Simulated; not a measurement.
# The perfect Cu wire along [100], 9 atoms a period

What gap, if any, does the Cu wire along [100], 9 atoms a period have, and how many channels would it open?

Method: DFT PBE, plane waves, PAW; relaxation of a wire's period; PAW set soft_1, in the first sound run; inputs show where later runs differ.

## (1) Set-up

The cell holds 9 atoms: 9 Cu. Cell: a = 10.430 Å, b = 10.430 Å, c = 3.630 Å, α = 90.0°, β = 90.0°, γ = 90.0°. Vacuum lies along a and b. The structure's axis is c.

## (2) Relaxation of atoms and period

Band widths follow the bond lengths, so the wire is relaxed first. The atoms and the third cell vector are free; the box across stays fixed as vacuum. A Fermi-Dirac smearing is set since the result may be a metal. The pressure printed is a third of the stress's trace over the whole box, vacuum included; only the stress along the axis is relaxed.

File input.yaml:

```yaml
crystal:
  lattice:
    - [10.43, 0.0, 0.0]
    - [0.0, 10.43, 0.0]
    - [0.0, 0.0, 3.63]
  atoms:
    - { symbol: Cu, position: [0.325982742, 0.325982742, 0.0] }
    - { symbol: Cu, position: [0.325982742, 0.674017258, 0.0] }
    - { symbol: Cu, position: [0.5, 0.5, 0.0] }
    - { symbol: Cu, position: [0.674017258, 0.325982742, 0.0] }
    - { symbol: Cu, position: [0.674017258, 0.674017258, 0.0] }
    - { symbol: Cu, position: [0.325982742, 0.5, 0.5] }
    - { symbol: Cu, position: [0.5, 0.325982742, 0.5] }
    - { symbol: Cu, position: [0.5, 0.674017258, 0.5] }
    - { symbol: Cu, position: [0.674017258, 0.5, 0.5] }
kpoints:
  mp_grid: { grid: [1, 1, 23] }
scf:
  occupations: { method: fermi_dirac, width: 0.05 }
hamiltonian:
  xc: pbe
  pseudopotentials: { kind: paw, paw: { folder: soft_1 } }
relax:
  cell: { fix: [a, b, alpha, beta, gamma] }
  max_steps: 45
  f_tol: 0.03
```

The run is started by

```console
$ dft run input.yaml --threads 4 --pin off --max-ram 16384MiB --backend cpu --events-out ev --progress --plain --runs-dir out
```

Numbers of over 12 decimals in the logs are rounded to 6 here.

Log:

```text
Engine: dft, aarch64-unknown-linux-gnu
Pseudopotentials: kind: paw
Pseudopotential: Cu, paw, valence charge 19, recommended cutoff 420 eV (normal), soft_1/Cu.paw
Functional definition: PBE
  parameter kappa = 0.804
  parameter beta = 0.066725
  exchange = pbe_x(kappa = kappa, mu = beta*pi^2/3)
  correlation = pbe_c(beta = beta)
Crystal: 9 atoms, lattice volume = 394.889 Å³
Basis set: ecut = 420 eV, 7705 PW (Γ), exchange–correlation on 144×144×50 points (8 copies of the dense FFT grid, shifted against one another)
Bands: 103, of which v1, the nominal top of the filled ones, is band 86 counted from 1 (85 counted from 0)
Symmetry: 16 space group operations
Space group: P4/mmm (ITA 123), of the structure as read, at distance tolerance 7.3e-5 Å
k-points: 12 of 23
Non-local potential: Cu, projectors of the file, l = 0: 3, l = 1: 2, l = 2: 3, l = 3: 1
PAW form: soft (Blöchl's): semilocal exchange-correlation on the pseudo side does not see the compensation charge
PAW one-centre angular grid: Cu, 590 points (default); XC on 64 Gauss nodes
Initial density: superposition of atomic densities (neutral atoms: chi_scale 0, normalization atom)
Initial wavefunctions: pseudopotential atomic-orbital guess
Functional: x = pbe(κ = 0.804, μ = 0.219515), c = pbe(β = 0.066725)
SCF iter   1: F=—  HF=-59623.995103 eV  |F-HF|=—  |Δ(HF+E_count)|=         —  Δρ=1.02e-1  dr2=2.71e1  ethr=3.10e-3  ⟨swp⟩=6.7  Hψ=4691  notcnv=0  defer=30
preconditioner: auto → LDOS  [metal: Δε(μ)=0.044 eV  Ē_g=5.794 eV  σ=0.050 eV  W_gap=0.21  n_scr=86 (ndim 8)  ℏωp=18.6 eV  f_vac=0.602  D(μ)=5.68/eV (n_scr^D=20)  β→1.0]
SCF iter   2: F=—  HF=-59648.020271 eV  |F-HF|=—  |Δ(HF+E_count)|=    2.40e1  Δρ=1.99e-1  dr2=8.91e1  ethr=3.10e-3  ⟨swp⟩=4.0  Hψ=3762  notcnv=0  defer=108  recentre
SCF iter   3: F=—  HF=-59619.435805 eV  |F-HF|=—  |Δ(HF+E_count)|=    2.86e1  Δρ=3.53e-2  dr2=3.22e0  ethr=3.10e-3  ⟨swp⟩=4.0  Hψ=3315  notcnv=0  defer=106
SCF iter   4: F=—  HF=-59619.035221 eV  |F-HF|=—  |Δ(HF+E_count)|=   4.01e-1  Δρ=1.99e-2  dr2=1.05e0  ethr=1.88e-3  ⟨swp⟩=2.1  Hψ=2086  notcnv=0  defer=119
SCF iter   5: F=—  HF=-59618.884785 eV  |F-HF|=—  |Δ(HF+E_count)|=   1.50e-1  Δρ=3.15e-3  dr2=4.81e-2  ethr=6.13e-4  ⟨swp⟩=2.0  Hψ=1870  notcnv=0  defer=120
SCF iter   6: F=—  HF=-59618.901019 eV  |F-HF|=—  |Δ(HF+E_count)|=   1.62e-2  Δρ=1.92e-3  dr2=1.35e-2  ethr=2.81e-5  ⟨swp⟩=2.0  Hψ=1800  notcnv=0  defer=120
SCF iter   7: F=—  HF=-59618.901127 eV  |F-HF|=—  |Δ(HF+E_count)|=   1.08e-4  Δρ=4.95e-4  dr2=7.99e-4  ethr=7.87e-6  ⟨swp⟩=2.0  Hψ=1756  notcnv=0  defer=120
SCF iter   8: F=—  HF=-59618.901351 eV  |F-HF|=—  |Δ(HF+E_count)|=   2.24e-4  Δρ=4.81e-4  dr2=5.35e-4  ethr=4.67e-7  ⟨swp⟩=2.2  Hψ=1742  notcnv=0  defer=120
SCF iter   9: F=—  HF=-59618.901276 eV  |F-HF|=—  |Δ(HF+E_count)|=   7.49e-5  Δρ=8.40e-5  dr2=2.49e-5  ethr=3.13e-7  ⟨swp⟩=2.0  Hψ=2047  notcnv=0  defer=120
SCF iter  10: F=—  HF=-59618.901220 eV  |F-HF|=—  |Δ(HF+E_count)|=   5.55e-5  Δρ=2.36e-5  dr2=2.02e-6  ethr=1.46e-8  ⟨swp⟩=2.0  Hψ=1722  notcnv=0  defer=120
SCF iter  11: F=—  HF=-59618.901224 eV  |F-HF|=—  |Δ(HF+E_count)|=   3.27e-6  Δρ=6.07e-6  dr2=1.89e-7  ethr=1.18e-9  ⟨swp⟩=2.3  Hψ=1728  notcnv=0  defer=120
SCF iter  12: F=-59618.901224 eV  HF=-59618.901224 eV  |F-HF|=6.42e-9  |Δ(HF+E_count)|=   6.69e-8  Δρ=2.00e-6  dr2=2.28e-8  ethr=5.85e-11  ⟨swp⟩=4.2  Hψ=3945  notcnv=0
SCF 1 converged in 12 iterations: F = -59618.901224 eV  dr2 = 2.28e-8
  greatest PAW one-centre occupation: 1.000 electrons in one spin orbital (limit 2), on the Cu atom at site 4 (counted from 0), in its partial waves of l = 0
relax step   1: F+E_penalty+E_count = -59618.90122374 eV  Δ(F+E_penalty+E_count) = +0.000e0 eV  max|allowed force component| = 4.938e-1 eV/Å  Δτ_max = 0.0000 Å  P = -2.536 GPa  Ω = 394.889 Å³  fix = [a, b, alpha, beta, gamma]  reactions: a -1.751, b -1.751 GPa  (12 SCF iters, dr2 threshold 1.00e-7 eV, accepted)
Crystal: 9 atoms, lattice volume = 380.386 Å³
Basis set: ecut = 420 eV, 7415 PW (Γ), exchange–correlation on 144×144×50 points (8 copies of the dense FFT grid, shifted against one another)
Initial density: handed on by an earlier stage of this run
Initial wavefunctions: those handed on with the density
iter 1 solved again at ethr=1.02e-4 eV; its pass at ethr=3.10e-3 eV (dr2=1.74e-1 eV) is discarded
SCF iter   1: F=—  HF=-59619.320712 eV  |F-HF|=—  |Δ(HF+E_count)|=         —  Δρ=8.54e-3  dr2=1.81e-1  ethr=1.02e-4  ⟨swp⟩=2.9  Hψ=5705  notcnv=0
preconditioner: auto → LDOS  [metal: Δε(μ)=0.039 eV  Ē_g=6.479 eV  σ=0.050 eV  W_gap=0.18  n_scr=86 (ndim 8)  ℏωp=18.9 eV  f_vac=0.605  D(μ)=4.28/eV (n_scr^D=20)  β→1.0]
SCF iter   2: F=—  HF=-59619.504278 eV  |F-HF|=—  |Δ(HF+E_count)|=   1.84e-1  Δρ=2.18e-2  dr2=9.61e-1  ethr=1.02e-4  ⟨swp⟩=3.0  Hψ=2579  notcnv=0  recentre
SCF iter   3: F=—  HF=-59619.290597 eV  |F-HF|=—  |Δ(HF+E_count)|=   2.14e-1  Δρ=2.56e-3  dr2=1.68e-2  ethr=1.02e-4  ⟨swp⟩=2.2  Hψ=2543  notcnv=0  defer=111
SCF iter   4: F=—  HF=-59619.287319 eV  |F-HF|=—  |Δ(HF+E_count)|=   3.28e-3  Δρ=9.18e-4  dr2=2.22e-3  ethr=9.84e-6  ⟨swp⟩=2.0  Hψ=1733  notcnv=0  defer=111
SCF iter   5: F=—  HF=-59619.287080 eV  |F-HF|=—  |Δ(HF+E_count)|=   2.38e-4  Δρ=2.65e-4  dr2=1.46e-4  ethr=1.30e-6  ⟨swp⟩=2.0  Hψ=1693  notcnv=0  defer=111
SCF iter   6: F=—  HF=-59619.287227 eV  |F-HF|=—  |Δ(HF+E_count)|=   1.47e-4  Δρ=1.49e-4  dr2=5.57e-5  ethr=8.51e-8  ⟨swp⟩=2.3  Hψ=1757  notcnv=0  defer=111
SCF iter   7: F=—  HF=-59619.287221 eV  |F-HF|=—  |Δ(HF+E_count)|=   6.63e-6  Δρ=2.45e-5  dr2=2.09e-6  ethr=3.26e-8  ⟨swp⟩=2.0  Hψ=2155  notcnv=0  defer=111
SCF iter   8: F=-59619.287223 eV  HF=-59619.287223 eV  |F-HF|=2.18e-7  |Δ(HF+E_count)|=   2.36e-6  Δρ=1.27e-5  dr2=6.22e-7  ethr=5.26e-10  ⟨swp⟩=4.9  Hψ=4354  notcnv=0
SCF 2 converged in 8 iterations: F = -59619.287223 eV  dr2 = 6.22e-7
relax step   2: F+E_penalty+E_count = -59619.28722319 eV  Δ(F+E_penalty+E_count) = -3.860e-1 eV  max|allowed force component| = 2.154e-1 eV/Å  Δτ_max = 0.0331 Å  P = -1.394 GPa  Ω = 380.386 Å³  energy of the carried Pulay correction = +3.707e-3 eV  fix = [a, b, alpha, beta, gamma]  reactions: a -0.669, b -0.669 GPa  (8 SCF iters, dr2 threshold 9.00e-7 eV, accepted)
Crystal: 9 atoms, lattice volume = 361.114 Å³
Basis set: ecut = 420 eV, 7087 PW (Γ), exchange–correlation on 144×144×50 points (8 copies of the dense FFT grid, shifted against one another)
iter 1 solved again at ethr=1.04e-4 eV; its pass at ethr=3.10e-3 eV (dr2=1.78e-1 eV) is discarded
[...]
relax step   5: F+E_penalty+E_count = -59620.13308810 eV  Δ(F+E_penalty+E_count) = -3.201e-1 eV  max|allowed force component| = 2.658e-1 eV/Å  Δτ_max = 0.0773 Å  P = +0.359 GPa  Ω = 322.071 Å³  energy of the carried Pulay correction = +2.013e-2 eV  fix = [a, b, alpha, beta, gamma]  reactions: a +1.269, b +1.269 GPa  (8 SCF iters, dr2 threshold 9.00e-7 eV, accepted)
relax step   6: F+E_penalty+E_count = -59620.54538824 eV  Δ(F+E_penalty+E_count) = -4.123e-1 eV  max|allowed force component| = 1.903e-1 eV/Å  Δτ_max = 0.1055 Å  P = +0.091 GPa  Ω = 302.799 Å³  energy of the carried Pulay correction = +2.617e-2 eV  fix = [a, b, alpha, beta, gamma]  reactions: a +0.974, b +0.974 GPa  (9 SCF iters, dr2 threshold 9.00e-7 eV, accepted)
relax step   7: F+E_penalty+E_count = -59620.84562921 eV  Δ(F+E_penalty+E_count) = -3.002e-1 eV  max|allowed force component| = 1.539e-1 eV/Å  Δτ_max = 0.1005 Å  P = +0.342 GPa  Ω = 284.035 Å³  energy of the carried Pulay correction = +3.237e-2 eV  fix = [a, b, alpha, beta, gamma]  reactions: a +0.746, b +0.746 GPa  (9 SCF iters, dr2 threshold 9.00e-7 eV, accepted)
relax step   8: F+E_penalty+E_count = -59620.89906193 eV  Δ(F+E_penalty+E_count) = -5.343e-2 eV  max|allowed force component| = 3.763e-2 eV/Å  Δτ_max = 0.0715 Å  P = -0.052 GPa  Ω = 277.160 Å³  energy of the carried Pulay correction = +3.473e-2 eV  fix = [a, b, alpha, beta, gamma]  reactions: a -0.070, b -0.070 GPa  (9 SCF iters, dr2 threshold 9.00e-7 eV, accepted)
relax step   9: F+E_penalty+E_count = -59620.90093711 eV  Δ(F+E_penalty+E_count) = -1.875e-3 eV  max|allowed force component| = 1.120e-2 eV/Å  Δτ_max = 0.0169 Å  P = -0.169 GPa  Ω = 276.568 Å³  energy of the carried Pulay correction = +3.494e-2 eV  fix = [a, b, alpha, beta, gamma]  reactions: a -0.234, b -0.234 GPa  (8 SCF iters, dr2 threshold 8.85e-8 eV, accepted)
relax step  10: F+E_penalty+E_count = -59620.88309148 eV  Δ(F+E_penalty+E_count) = +1.785e-2 eV  max|allowed force component| = 1.181e-2 eV/Å  Δτ_max = 0.0000 Å  P = -0.190 GPa  Ω = 276.568 Å³  fix = [a, b, alpha, beta, gamma]  reactions: a -0.243, b -0.243 GPa  stress off target by 8.44e-2 GPa on what of the cell is left free  SCF on the basis re-selected at this cell (its energy is not comparable with the rows above)  (11 SCF iters)
relax step  11: F+E_penalty+E_count = -59620.88372436 eV  Δ(F+E_penalty+E_count) = -6.329e-4 eV  max|allowed force component| = 1.108e-2 eV/Å  Δτ_max = 0.0057 Å  P = -0.131 GPa  Ω = 275.823 Å³  energy of the carried Pulay correction = +2.591e-4 eV  fix = [a, b, alpha, beta, gamma]  reactions: a -0.215, b -0.215 GPa  (8 SCF iters, dr2 threshold 1.78e-8 eV, accepted)
iter 1 solved again at ethr=4.94e-7 eV; its pass at ethr=3.10e-3 eV (dr2=8.45e-4 eV) is discarded
SCF iter   1: F=—  HF=-59620.883176 eV  |F-HF|=—  |Δ(HF+E_count)|=         —  Δρ=5.31e-6  dr2=3.35e-8  ethr=4.94e-7  ⟨swp⟩=3.4  Hψ=8096  notcnv=0
eigensolver tolerance schedule: the retry pair's looser diagonalisation over-reported the residual by 25241.54 of it (diagonalisation noise at an unbounded share of the residual, at the tolerance the schedule requests for it); recorded, not acted on — ethr = c·dr2/N_el stays at c = 1.0e-1
preconditioner: auto → LDOS  [metal: Δε(μ)=0.031 eV  Ē_g=7.391 eV  σ=0.050 eV  W_gap=0.15  n_scr=58 (ndim 8)  ℏωp=22.2 eV  f_vac=0.524  D(μ)=5.14/eV (n_scr^D=28)  β→1.0]
SCF iter   2: F=—  HF=-59620.883406 eV  |F-HF|=—  |Δ(HF+E_count)|=   2.30e-4  Δρ=4.33e-5  dr2=3.04e-6  ethr=1.96e-11  ⟨swp⟩=4.0  Hψ=3797  notcnv=0
SCF iter   3: F=—  HF=-59620.883406 eV  |F-HF|=—  |Δ(HF+E_count)|=   9.05e-8  Δρ=4.39e-5  dr2=2.78e-6  ethr=1.96e-11  ⟨swp⟩=3.6  Hψ=2905  notcnv=0
SCF iter   4: F=—  HF=-59620.883406 eV  |F-HF|=—  |Δ(HF+E_count)|=   5.42e-7  Δρ=1.50e-5  dr2=3.22e-7  ethr=1.96e-11  ⟨swp⟩=3.0  Hψ=2753  notcnv=0
SCF iter   5: F=—  HF=-59620.883406 eV  |F-HF|=—  |Δ(HF+E_count)|=   5.71e-8  Δρ=4.43e-6  dr2=3.12e-8  ethr=1.96e-11  ⟨swp⟩=2.0  Hψ=2261  notcnv=0
SCF iter   6: F=—  HF=-59620.883406 eV  |F-HF|=—  |Δ(HF+E_count)|=   5.24e-9  Δρ=6.64e-7  dr2=1.59e-9  ethr=1.82e-11  ⟨swp⟩=2.0  Hψ=2260  notcnv=0
SCF iter   7: F=—  HF=-59620.883406 eV  |F-HF|=—  |Δ(HF+E_count)|=    0.00e0  Δρ=4.17e-7  dr2=3.49e-10  ethr=1.00e-12  ⟨swp⟩=2.0  Hψ=1795  notcnv=0
SCF iter   8: F=-59620.883406 eV  HF=-59620.883406 eV  |F-HF|=5.82e-11  |Δ(HF+E_count)|=  1.09e-10  Δρ=8.57e-8  dr2=2.36e-11  ethr=1.00e-12  ⟨swp⟩=3.0  Hψ=4148  notcnv=0
SCF 12 converged in 8 iterations: F = -59620.883406 eV  dr2 = 2.36e-11
relax step  12: F+E_penalty+E_count = -59620.88340556 eV  Δ(F+E_penalty+E_count) = +3.188e-4 eV  max|allowed force component| = 1.107e-2 eV/Å  Δτ_max = 0.0000 Å  P = -0.130 GPa  Ω = 275.823 Å³  fix = [a, b, alpha, beta, gamma]  reactions: a -0.214, b -0.214 GPa  stress off target by 3.74e-2 GPa on what of the cell is left free  SCF on the basis re-selected at this cell (its energy is not comparable with the rows above)  (8 SCF iters)
basis re-selected at this cell: Δ(F+E_penalty+E_count) = +3.188e-4 eV, ΔP = +0.001 GPa vs the last step (what re-selecting the basis moved, of the pressure what is left beyond the Pulay correction that the steps carried, after the strain that the cell walked since its last selection, with what the two solves' SCF thresholds leave and, on support functions, any second-order correction that the steps lacked; it is no m [...]
SCF converged after 8 iterations
Free energy (F): -59620.883406 eV
Harris-Foulkes:  -59620.883406 eV  (|F-HF|=5.82e-11)
Internal energy: -59620.843777 eV  (E = F + TS)
E sigma→0 (E₀):  -59620.863591 eV
Entropy (-TS):   -0.039628 eV (-4.403 meV/atom)
Fermi energy:    3.662824 eV
--- Per-component energies (eV) ---
  E_band       = -5418.586267
  E_kinetic    = 2354.218252
  E_local      = -109878.122908  (includes V_loc(G=0)·N_el)
  E_nonlocal   = 8049.817815
  E_hartree    = 50790.710906
  E_xc         = -609.451420
  E_vxc        = -785.803113  (∫ρ·V_xc dr)
  E_paw        = -16370.667095  (= ΣΔE_a)
  E_vpaw       = -6740.127327  (= ΣTr[D̂ρ^β])
  E_aug_tail   = 0.009012  (compensation charges beyond the density's cutoff)
  E_ewald      = 6042.641660
  E_smearing   = -0.039628  (= −TS)
  E_closure    = 0.000000  (closes the sum)
  Σ components = -59620.883406   (vs F -59620.883406, Δ=0.00e0)
--- Forces (eV/Å), atoms counted from 1 ---
  atom   1  Cu    -0.00409773    -0.00409773     0.00000000
  atom   2  Cu    -0.00409773     0.00409773     0.00000000
  atom   3  Cu    -0.00000000     0.00000000     0.00000000
  atom   4  Cu     0.00409773    -0.00409773     0.00000000
  atom   5  Cu     0.00409773     0.00409773     0.00000000
  atom   6  Cu    -0.01107377     0.00000000     0.00000000
  atom   7  Cu    -0.00000000    -0.01107377     0.00000000
  atom   8  Cu    -0.00000000     0.01107377     0.00000000
  atom   9  Cu     0.01107377    -0.00000000     0.00000000
  max |Σ_I F_I| component: 3.23e-27 eV/Å
--- Stress (GPa, compression-positive) ---
       -0.213763       0.000000       0.000000
        0.000000      -0.213763       0.000000
        0.000000       0.000000       0.037433
  P = ⅓ Tr σ = -0.1300 GPa (-1.300 kbar)
--- Relaxed structure (10 steps of the walk, 10 accepted, 2 SCFs on fresh bases) ---
  F+E_penalty+E_count = -59620.88340556 eV   max|allowed force component| = 1.107e-2 eV/Å   (the final SCF, on the basis selected at the relaxed cell)
  cell:  # Å, volume = 275.8231 Å³
    - [10.43, 0.0, 0.0]
    - [0.0, 10.43, 0.0]
    - [0.0, 0.0, 2.535491]
  atoms:
    - { symbol: Cu, position: [0.300001, 0.300001, 0.0] }
    - { symbol: Cu, position: [0.300001, 0.699999, 0.0] }
    - { symbol: Cu, position: [0.5, 0.5, 0.0] }
    - { symbol: Cu, position: [0.699999, 0.300001, 0.0] }
    - { symbol: Cu, position: [0.699999, 0.699999, 0.0] }
    - { symbol: Cu, position: [0.290951, 0.5, 0.5] }
    - { symbol: Cu, position: [0.5, 0.290951, 0.5] }
    - { symbol: Cu, position: [0.5, 0.709049, 0.5] }
    - { symbol: Cu, position: [0.709049, 0.5, 0.5] }
```

Run time: 1.9 min. Hardware: 4 threads of Arm Neoverse V1, shared host; peak memory 1.2 GiB.

(Part 1 of 2 ends here.)

[Logs are printed without paths, hosts, clocks, repeated set-up lines and the standing remarks that a program may print on its own settings, such as how far it seeks lower states.]

[Hosts, paths, dates, database ids (printed as entryN), source tags and the programs' standing remarks are cut or masked in the printed files.]
